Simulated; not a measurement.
# Ca3PbI8 (Pb on 25 % of the Ca sites, one arrangement): unfolded bands, part 2 of 2

Aim: the bands of Ca3PbI8 (Pb on 25 % of the Ca sites, one arrangement) unfolded onto the small cell's zone, to see what the second element does to them. Spin–orbit coupling is left out of the bands unless a step names it.

DFT, PBE, plane-wave PAW, default files, scalar-relativistic.

So far: The starting structure; Relaxing the atoms.

The structure was built from a prototype and need not be the compound's stable phase.

## Step 3: Unfolding onto the small cell

The supercell folds the bands of 4 small cells together. Projecting each state on the small cell's wave vectors undoes that and gives the initial-state part of what angle-resolved photoemission maps, without matrix elements.

The input, input.yaml:

```yaml
crystal:
  lattice:
    - [-2.2446875, 3.8879127972, -6.962125]
    - [-2.2446875, 3.8879127972, 6.962125]
    - [8.9787500001, 0.0, 0.0]
  atoms:
    - { symbol: I, position: [0.79331315, 0.5400819033, 0.3333950533] }
    - { symbol: I, position: [0.3014912252, 0.0420171003, 0.3435083255] }
    - { symbol: I, position: [0.786626567, 0.5266226289, 0.8282861003] }
    - { symbol: I, position: [0.3016634714, 0.0416595333, 0.8282861003] }
    - { symbol: I, position: [0.213373433, 0.4733773711, 0.1717138997] }
    - { symbol: I, position: [0.6983365286, 0.9583404667, 0.1717138997] }
    - { symbol: I, position: [0.20668685, 0.4599180967, 0.6666049467] }
    - { symbol: I, position: [0.6985087748, 0.9579828997, 0.6564916745] }
    - { symbol: Pb, position: [0.0, 0.0, 0.0] }
    - { symbol: Ca, position: [0.5, 0.5, 0.0] }
    - { symbol: Ca, position: [0.0, 0.0, 0.5] }
    - { symbol: Ca, position: [0.5, 0.5, 0.5] }
kpoints:
  mp_grid: { grid: [4, 4, 4] }
scf:
  occupations: { method: fermi_dirac, width: 0.02 }
  n_extra_bands: 24
hamiltonian:
  xc: pbe
  pseudopotentials: { kind: paw }
output:
  forces: true
  stress: true
  efg: { contact_densities: true }
  dos:
    projected: true
    de: 0.05
    e_range: [-30, 12]
    method: { smearing: { sigma: 0.1, scheme: gaussian } }
  eigenstates:
    kpoints:
      - [0.0, 0.0, 0.0]
      - [0.0, 0.0, 0.1]
      - [0.0, 0.0, 0.2]
      - [0.0, 0.0, 0.3]
      - [0.0, 0.0, 0.4]
      - [0.0, 0.0, 0.5]
      # [... 38 more points ...]
      - [-0.2222225, -0.2222225, -0.27777833]
      - [-0.166667, -0.166667, -0.333334]
    e_range: [-12.0, 8.0]
    unfold: { supercell_matrix: [[0, 1, -1], [0, 1, 1], [2, 0, 0]] }
```

Launch:

```bash
dft run input.yaml --threads 4 --pin off --max-ram 12288MiB --backend cpu --events-out ev --progress --plain --runs-dir out
```

Numbers of over 12 decimals in the logs are rounded to 6 here.

The log of the run:

```text
[...]
I, Pb: output.efg is read without spin–orbit coupling, which moves field gradients at and beside such atoms by some per cent and up to a factor of two; PAW files take it under magnetization.noncollinear and magnetization.spin_orbit
[...]
Crystal: 12 atoms, lattice volume = 486.076 Å³
Basis set: ecut = 420 eV, 9441 PW (Γ), exchange–correlation on 120×120×128 points (8 copies of the dense FFT grid, shifted against one another)
Bands: 114, of which v1, the nominal top of the filled ones, is band 90 counted from 1 (89 counted from 0)
Symmetry: 4 space group operations
[...]
k-points: 24 of 64
[...]
SCF iter   1: F=—  HF=-77476.932594 eV  |F-HF|=—  |Δ(HF+E_count)|=         —  Δρ=7.06e-4  dr2=8.10e-3  ethr=1.77e-3  ⟨swp⟩=10.1  Hψ=14725  notcnv=0  defer=68
[...]
SCF iter   7: F=-77476.931032 eV  HF=-77476.931032 eV  |F-HF|=1.66e-8  |Δ(HF+E_count)|=   9.53e-8  Δρ=1.76e-6  dr2=1.72e-8  ethr=5.56e-11  ⟨swp⟩=13.5  Hψ=15081  notcnv=0
SCF 1 converged in 7 iterations: F = -77476.931032 eV  dr2 = 1.72e-8
[...]
NSCF: frozen V_eff on 46 k-points
SCF converged after 7 iterations
Free energy (F): -77476.931032 eV
[...]
Internal energy: -77476.931032 eV  (E = F + TS)
E sigma→0 (E₀):  -77476.931032 eV
Fermi energy:    6.126685 eV
[...]
--- Forces (eV/Å), atoms counted from 1 ---
  atom   1  I     -0.00134604    -0.00077714    -0.00572243
  atom   2  I     -0.00714852    -0.00412720     0.01600210
  atom   3  I      0.00103100     0.00575513     0.01092520
  atom   4  I      0.00549959    -0.00198470     0.01092520
  atom   5  I     -0.00103100    -0.00575513    -0.01092520
  atom   6  I     -0.00549959     0.00198470    -0.01092520
  atom   7  I      0.00134604     0.00077714     0.00572243
  atom   8  I      0.00714852     0.00412720    -0.01600210
  atom   9  Pb    -0.00000000    -0.00000000     0.00000000
  atom  10  Ca     0.00000000     0.00000000     0.00000000
  atom  11  Ca     0.00000000     0.00000000     0.00000000
  atom  12  Ca     0.00000000     0.00000000     0.00000000
  max |Σ_I F_I| component: 8.67e-19 eV/Å
--- Stress (GPa, compression-positive) ---
        1.138638      -0.000918       0.003155
       -0.000918       1.139697       0.001821
        0.003155       0.001821       1.100983
  P = ⅓ Tr σ = 1.1264 GPa (11.264 kbar)
--- PAW observables at the nuclei: V_zz in 10²¹ V/m², potentials from the cell's mean, atoms counted from 1 ---
  atom   1  I  V_zz =    -2.713820   η = 0.0382   by run symmetry: allowed
            electrostatic potential = -8886.678039 V   contact ρ = 1603920.410310 e/Å³
  atom   2  I  V_zz =   +10.144112   η = 0.2285   by run symmetry: allowed
            electrostatic potential = -8886.596221 V   contact ρ = 1603926.090521 e/Å³
  atom   3  I  V_zz =   +10.165353   η = 0.2509   by run symmetry: allowed
            electrostatic potential = -8886.609144 V   contact ρ = 1603925.768759 e/Å³
  atom   4  I  V_zz =   +10.165353   η = 0.2509   by run symmetry: allowed
            electrostatic potential = -8886.609144 V   contact ρ = 1603925.768756 e/Å³
  atom   5  I  V_zz =   +10.165353   η = 0.2509   by run symmetry: allowed
            electrostatic potential = -8886.609144 V   contact ρ = 1603925.768759 e/Å³
  atom   6  I  V_zz =   +10.165353   η = 0.2509   by run symmetry: allowed
            electrostatic potential = -8886.609144 V   contact ρ = 1603925.768756 e/Å³
  atom   7  I  V_zz =    -2.713820   η = 0.0382   by run symmetry: allowed
            electrostatic potential = -8886.678039 V   contact ρ = 1603920.410310 e/Å³
  atom   8  I  V_zz =   +10.144112   η = 0.2285   by run symmetry: allowed
            electrostatic potential = -8886.596221 V   contact ρ = 1603926.090521 e/Å³
  atom   9  Pb V_zz =    +1.320003   η = 0.0566   by run symmetry: allowed
            electrostatic potential = -17473.465958 V   contact ρ = 16532766.278538 e/Å³
  atom  10  Ca V_zz =    -0.265696   η = 0.3119   by run symmetry: allowed
            electrostatic potential = -2212.229378 V   contact ρ = 41253.650081 e/Å³
  atom  11  Ca V_zz =    -0.266365   η = 0.3504   by run symmetry: allowed
            electrostatic potential = -2212.231005 V   contact ρ = 41253.653854 e/Å³
  atom  12  Ca V_zz =    -0.266365   η = 0.3504   by run symmetry: allowed
            electrostatic potential = -2212.231005 V   contact ρ = 41253.653854 e/Å³
--- Band table (eV; the first three rows and the last of 24) ---
  k-point 0: bands = [... 86 lower, 3.8702, 4.1432, 4.1508, 4.3970, 7.7725, 8.1173, 8.1775, 8.2620, ... 20 higher]
  k-point 1: bands = [... 86 lower, 3.8952, 4.1039, 4.2498, 4.3234, 7.9271, 8.2102, 8.2867, 8.2927, ... 20 higher]
  k-point 2: bands = [... 86 lower, 3.9703, 4.0908, 4.1588, 4.5452, 7.8041, 8.3150, 8.4056, 8.4759, ... 20 higher]
  k-point 23: bands = [... 86 lower, 3.6887, 3.7639, 3.8370, 4.2803, 8.1387, 8.3721, 8.5364, 8.7205, ... 20 higher]
```

Run time: 85 s. Hardware: 4 threads of Arm Neoverse V1, shared host; peak memory 2.5 GiB; 5.5 min of CPU time.

Reading the cycles: dr2 is the Hartree energy of the density residual (eV), the measure of convergence; HF is the Harris–Foulkes estimate of the energy, which meets the free energy F at convergence.

This step gave:

* pressure: 1.126 GPa
* gap on the k-mesh: 3.153 eV
* zero of energy: valence-band maximum
* share of occupied states in no projected shell: 0.0109 of the occupied states in the window

A(k,E), total over k along the path and E. Zero: valence-band maximum.

Values in eV⁻¹, 12 rows by 16 columns, each cell a mean:
```
1.61 1.75 1.95 2.03 1.64 1.55 1.53 1.54 1.62 1.76 2.13 1.77 1.83 2.24 2.32 1.54
2.34 1.96 1.32 0.96 1.60 1.81 1.77 2.10 2.30 2.04 1.64 1.97 1.80 1.20 1.26 1.63
0.62 0.46 0.64 0.76 0.32 0.15 0.25 0.42 0.64 0.69 0.68 0.49 0.43 0.65 0.49 0.34
0.07 0.06 0.05 0.05 0.04 0.04 0.04 0.06 0.07 0.07 0.06 0.05 0.05 0.05 0.05 0.04
1.37 0.85 0.33 0.17 0.22 0.22 0.29 0.81 1.39 1.02 0.58 0.42 0.31 0.23 0.27 0.31
2.17 2.45 2.47 2.71 2.52 2.35 2.40 2.53 2.13 2.55 3.07 3.04 2.64 2.68 2.52 1.98
0.62 0.86 1.38 1.34 1.45 1.62 1.52 0.84 0.62 0.62 0.55 0.74 1.22 1.26 1.34 1.90
0.05 0.05 0.05 0.06 0.05 0.05 0.05 0.05 0.05 0.04 0.03 0.03 0.05 0.07 0.07 0.07
0.02 0.02 0.02 0.02 0.02 0.02 0.02 0.02 0.02 0.02 0.02 0.02 0.02 0.02 0.02 0.02
0.16 0.17 0.17 0.17 0.18 0.17 0.17 0.17 0.16 0.16 0.16 0.16 0.17 0.18 0.18 0.17
0.02 0.02 0.02 0.02 0.02 0.02 0.02 0.02 0.02 0.02 0.02 0.02 0.02 0.02 0.02 0.02
0.01 0.01 0.01 0.01 0.01 0.01 0.01 0.01 0.01 0.01 0.01 0.01 0.01 0.01 0.01 0.01
```
Columns: k along the path (Å⁻¹) from 0 to 3.93 (not evenly spaced); rows upwards: E (eV) from -10.1 to 6.43.

Peaks of A(k,E) at the labelled points: for each region the eleven nearest the zero at most, each over 6 % of that point's highest, and the highest may be left out; weight and spread sum the levels within three half widths or 0.3 eV, so near peaks share levels. Peaks of the spectral function, the first 40 of 65 rows:

```csv
point,weight on,E (eV),A (1/eV),weight near the peak,rms spread of levels (eV)
Γ,total,-7.14,0.77,0.24,0
Γ,total,-2.74,2.605,0.826,0.022
Γ,total,-0.96,3.828,2.181,0.161
Γ,total,-0.7,2.616,2.059,0.235
Γ,total,-0.4,6.612,3.003,0.145
Γ,total,-0.16,4.038,2.813,0.119
Γ,total,3.22,1.529,0.42,0
Γ,total,3.7,1.933,0.866,0.106
Γ,total,4.62,6.475,2.732,0.091
Γ,total,5.34,5.825,1.865,0.037
Γ,total,5.98,1.733,0.57,0.09
M,total,-2.62,2.679,0.815,0.041
M,total,-2.26,3.164,0.875,0
M,total,-1.74,3.47,1.327,0.13
M,total,-1.46,4.28,2.225,0.174
M,total,-1.02,4.247,1.411,0.068
M,total,-0.7,2.979,0.918,0.085
M,total,3.24,1.043,0.234,0
M,total,3.58,3.23,1.295,0.118
M,total,3.86,1.32,1.295,0.118
M,total,4.64,1.257,0.39,0.072
M,total,5.14,2.913,1.224,0.088
K,total,-7.04,0.827,0.259,0
K,total,-2.32,3.753,1.568,0.109
K,total,-1.84,3.843,2.247,0.196
K,total,-1.42,6.34,2.773,0.106
K,total,-0.16,0.773,0.211,0
K,total,3.96,1.238,0.578,0.124
K,total,4.48,3.633,1.273,0.057
K,total,4.94,3.164,1.033,0.068
K,total,5.46,3.98,1.465,0.086
K,total,6.1,2.458,0.738,0.043
A,total,-7.08,0.734,0.229,0
A,total,-2.16,2.071,0.639,0.04
A,total,-1.4,3.29,1.309,0.091
A,total,-0.96,3.698,2.001,0.172
A,total,-0.54,7.406,3.028,0.081
A,total,3.16,1.414,0.394,0
A,total,3.64,2.052,0.91,0.097
A,total,4.58,5.868,1.939,0.029
```

Edge weights, by row:

```csv
state (among the solved points),E (eV),k1,k2,k3,weight
valence top,0,0.75,0.5,0.5,0.261
valence top,0,0.25,0.5,0.5,0.261
valence top,0,0.25,0,0,0.239
valence top,0,0.75,0,0,0.239
conduction bottom,3.153,0,0,0.5,0.394
conduction bottom,3.153,0.5,0.5,0,0.219
conduction bottom,3.153,0,0.5,0,0.219
conduction bottom,3.153,0.5,0,0.5,0.168
```

The DOS has structure finer than the step of the table below, so its rows give means over 1 eV, whole bins alone (the curve runs from -22.8 to 5.96 eV). Peaks (eV: height): total -21.0: 78.9, -15.9: 47.8, -11.1: 45.1, -1.0: 31.1; I 5p -2.3: 16.1, -1.0: 29.6; I 5s -11.1: 43.9; Pb 6s -7.0: 7.58; Pb 6p -11.2: 0.761, -2.6: 1.75, 3.8: 6.01.

* holds the states left over by the projection beside any projected weight of its own. Table of DOS by E, zero at the valence-band maximum; means over each step; 7 of 10 lines; values in states/eV/cell:

```csv
E (eV),total,I 5p,I 5s,Pb 6s,Pb 6p,Ca 4s,Ca 3d*
-22,0,0,0,0,0,0,0
-21,18.0,0.0826,0.0264,4.2e-5,0.00302,0.00456,0
-20,0,0,0,0,0,0,0
-19,0,0,0,0,0,0,0
-18,0,0,0,0,0,0,0
-17,0,0,0,0,0,0,0
-16,10.0,0.0144,0.0184,0,0,5.9e-4,0
-15,0,0,0,0,0,0,0
-14,0,0,0,0,0,0,0
-13,0,0,0,0,0,0,0
-12,1.81,0.0114,1.55,0.0659,0.0128,0.165,7.8e-4
-11,14.2,0.0433,13.6,0.0528,0.210,0.264,0.0186
-10,0,0,0,0,0,0,0
-9,0,0,0,0,0,0,0
-8,0,0,0,0,0,0,0
-7,2.00,0.288,0.138,1.57,5.1e-5,1.4e-4,0.00486
-6,0,0,0,0,0,0,0
-5,0,0,0,0,0,0,0
-4,0,0,0,0,0,0,0
-3,4.23,3.47,0.0454,0.00179,0.426,0.234,0.0444
-2,15.4,13.5,0.132,0.0221,0.775,0.650,0.239
-1,24.7,23.6,0.0487,0.0441,0.209,0.0698,0.654
0,3.71,3.40,0.00465,0.228,0.0132,0.00378,0.0638
1,0,0,0,0,0,0,0
2,0,0,0,0,0,0,0
3,1.23,0.224,0.0344,9.7e-5,0.759,0.00550,0.202
4,12.8,1.28,0.130,0.00178,3.22,0.110,8.10
5,16.2,0.409,0.0756,0.00387,0.0395,0.654,15.0
```

Simulated valence spectra by photon energy, shown to 13 eV, since a deeper line would dwarf them at some energies; the 100 % can be that line's tail at the edge; this run's widths, added to any smearing of the DOS itself: Gaussian 0.15 eV, Lorentzian 0.05 eV plus 0.08 an eV of depth. Intensity against binding energy, zero at the valence-band maximum; values in % of the maximum within 13 eV:

```csv
binding energy (eV),21.2 eV,100 eV,1486.7 eV,8047.8 eV
-1.0,0.791,1.32,1.09,1.06
-0.5,1.44,1.98,1.77,1.76
0.0,10.8,11.2,11.8,12.5
0.5,49.3,47.1,51.0,51.2
1.0,99.0,98.9,99.1,99.1
1.5,63.6,62.2,64.7,65.1
2.0,42.9,42.0,44.6,45.5
2.5,44.7,43.7,47.2,48.6
3.0,7.90,8.45,8.71,8.97
3.5,2.04,2.97,2.67,2.72
4.0,1.04,2.10,1.69,1.73
4.5,0.658,1.85,1.38,1.43
5.0,0.478,1.80,1.29,1.39
5.5,0.398,1.89,1.35,1.54
6.0,0.414,2.15,1.62,2.03
6.5,0.720,2.97,2.62,3.88
7.0,2.06,5.79,6.29,10.7
7.5,0.915,3.95,3.63,5.59
8.0,0.332,3.27,2.49,3.29
8.5,0.192,3.59,2.64,3.36
9.0,0.136,4.37,3.30,4.28
9.5,0.105,5.83,4.64,6.30
10.0,0.0863,8.88,7.64,11.0
10.5,-,17.1,16.0,24.2
11.0,-,38.5,38.1,59.6
11.5,-,38.6,37.8,58.8
12.0,-,20.1,17.8,26.0
12.5,-,13.5,10.1,12.9
```

Maxima picked by a test of local sharpness, so broad peaks and shoulders can be missing; peaks within 0.45 eV of a curve's cut are left out. Valence peaks, by row:

```csv
photon energy (eV),binding energy (eV),height (% of the maximum within 13 eV),main shell,its share (%)
21.2,2.319,48.6,I 5p,92.83
21.2,1.019,100,I 5p,93.27
100,21.02,154.3,Ca 3p,98.05
100,15.97,163.6,Pb 5d,96.98
100,11.22,45.15,I 5s,87.04
100,7.069,6.012,Pb 6s,38.51
100,2.319,47.7,I 5p,79.82
100,1.019,100,I 5p,78.69
1487,20.97,41.4,Ca 3p,95.41
1487,15.97,92.71,Pb 5d,98.14
1487,11.22,44.88,I 5s,93.25
1487,7.069,6.568,Pb 6s,53.57
1487,2.369,51.28,I 5p,92.89
1487,1.019,100,I 5p,98.52
8048,20.97,9.634,Ca 3p,83.75
8048,15.97,67.57,Pb 5d,98.32
8048,11.22,70.42,I 5s,96.38
8048,7.069,11.22,Pb 6s,68.57
8048,2.369,52.65,I 5p,90.15
8048,1.019,100,I 5p,98.17
```

Window up to 6.0 eV. Shell moments, by row:

```csv
element,shell,occupied states an atom,centre of occupied part (eV),rms width of occupied part (eV),centre up to the window's top (eV),rms width up to the window's top (eV)
I,5s,1.94,-11.1,1.278,-10.79,2.527
I,5p,5.554,-1.483,1.253,-1.183,1.79
Pb,6s,1.983,-6.345,2.692,-6.309,2.762
Pb,6p,1.649,-3.386,3.259,1.692,3.696
Pb,5d,9.999,-15.94,0.6081,-15.94,0.6125
Ca,4s,0.4635,-5.128,4.367,0.559,6.035
Ca,3p,5.96,-21,0.07279,-21,0.07279
Ca,4p,0.03857,-4.362,4.45,-4.238,4.541
Ca,3d*,0.3416,-1.498,1.521,4.713,1.334
```

Broadened DOS, unweighted empty DOS against E, zero at the valence-band maximum; read off at these points:

```csv
E (eV),"broadened DOS, unweighted empty DOS (states/eV/cell)"
-0.94,0
-0.64,0
-0.34,0
-0.04,0
0.26,0
0.56,0
0.86,0
1.16,0
1.46,0
1.76,0
2.06,0
2.36,3.4e-4
2.66,0.0247
2.96,0.458
3.26,2.99
3.56,9.03
3.86,14.0
4.16,12.4
4.46,14.1
4.76,15.3
5.06,16.1
5.36,17.0
```

The spectra weight each projected shell by its atomic cross section (Dirac–Hartree–Slater) and angular factor, for unpolarised light with the analyser at 45° from the beam. Broadening, on top of any smearing of the DOS itself: a Gaussian of 0.15 eV and a Lorentzian of 0.05 eV plus 0.08 times the binding energy (full widths), Fermi edge at 300 K. Curves are cut 10 eV under the photon energy, above any shell that the free atom's threshold puts out of reach, or at the lower edge of the window: 10.2 eV at 21.2 eV, 22.9 eV at 100 eV, 22.9 eV at 1486.7 eV and 22.9 eV at 8047.8 eV. A star in tables and legends marks shells that hold the states left over by the projection (1.1 % of the filled ones), a stand-in for orbitals that the files don't project on. Dipole terms alone, which is rough above 3 keV; no background, satellites or final-state effects.

How the area divides among the shells (%):

```csv
shell,21.2 eV,100 eV,1486.7 eV,8047.8 eV
I 5s,0.0,6.8,13.0,24.9
I 5p,93.1,13.8,30.9,36.5
Pb 6s,0.7,0.3,0.9,2.2
Pb 6p,1.6,0.3,0.4,1.0
Pb 5d,0.0,34.5,35.3,30.5
Ca 3p,0.0,41.5,19.3,4.7
Ca 3d*,4.5,2.5,0.0,0.0
```

Cross sections used, in Mb an electron:

```csv
shell,21.2 eV,100 eV,1486.7 eV,8047.8 eV
I 5s,-,0.046,9.6e-4,3.8e-5
I 5p,1.9,0.024,7.5e-4,1.8e-5
Pb 6s,0.31,0.014,4.9e-4,2.6e-5
Pb 6p,0.99,0.014,2.8e-4,1.3e-5
Pb 5d,-,0.35,0.0037,6.5e-5
Ca 3p,-,0.22,0.0011,5.2e-6
Ca 3d*,3.3,0.23,3.2e-5,2.4e-8
```

The largest force component on a free atom is 0.016 eV/Å, so the atoms are at rest for these settings too.

## Step 4: Outcome

```json
{
 "least gap of the main run, on its meshes and path": "3.15 eV",
 "valence top among the solved points": "0.00 eV, weight 0.26 at (0.75, 0.50, 0.50) of the small cell's zone",
 "conduction bottom among the solved points": "3.15 eV, weight 0.39 at (0.00, 0.00, 0.50) of the small cell's zone",
 "weight of the stored levels near the edges (6 eV each way at most) held by levels of under half a state": "51 %, in 29.6 levels a point",
 "strongest listed peak within 13 eV of the zero, at 1486.7 eV": "1.0 eV binding, mostly I 5p",
 "strongest listed peak within 13 eV of the zero, at 21.2 eV": "1.0 eV binding, mostly I 5p"
}
```

In Ca3PbI8 (Pb on 25 % of the Ca sites, one arrangement), 11 % of the unfolded weight of the stored levels near the edges (6 eV each way at most) lies in levels of weight 0.8 or more, which follow one band of the small cell, and 51 % in levels under 0.5 (counting the strongest levels, 40 or so a point); close or degenerate levels can share a band's weight without a visible splitting, and the cell has a gap of 3.15 eV. At 21.2 eV the valence spectrum has its highest listed peaks within 9.75 eV at 1.0 eV (I 5p) and 2.3 eV (I 5p). At 1486.7 eV the valence spectrum has its highest listed peaks within 13 eV at 1.0 eV (I 5p), 2.4 eV (I 5p) and 11.2 eV (I 5s). The shell named is the one with most of the intensity, cross sections included, not always the one with most states there. In the main run, from 1486.7 eV towards hard X-rays the I 5s share grows by 12 points, as its cross section falls more slowly with photon energy than those of the shells it gains on. Semilocal functionals put filled localised shells such as Pb 5d too near the top of the filled states. The spectra rest on a 4×4×4 mesh, so closely spaced maxima can be ripples of the mesh. Spin–orbit coupling is left out, which matters for the heavy atoms here. Semilocal Kohn–Sham gaps are too small. Point labels of the unfolded spectra are those of the small cell's ideal zone; band tables of other cells use their own zones, and a strained cell shifts the points a little. One cell of 12 atoms and one direction of each star were sampled; over many such cells the split levels would merge into broadened bands.

[Logs are printed without paths, hosts, clocks, repeated set-up lines and the standing remarks that a program may print on its own settings, such as how far it seeks lower states.]

[Hosts, paths, dates, database ids (printed as entryN), source tags and the programs' standing remarks are cut or masked in the printed files.]

[Maps of the electrostatic potential energy from the program leave out the sawtooth potential of an applied field or a dipole correction, so their vacuum need not be flat; work functions include it.]
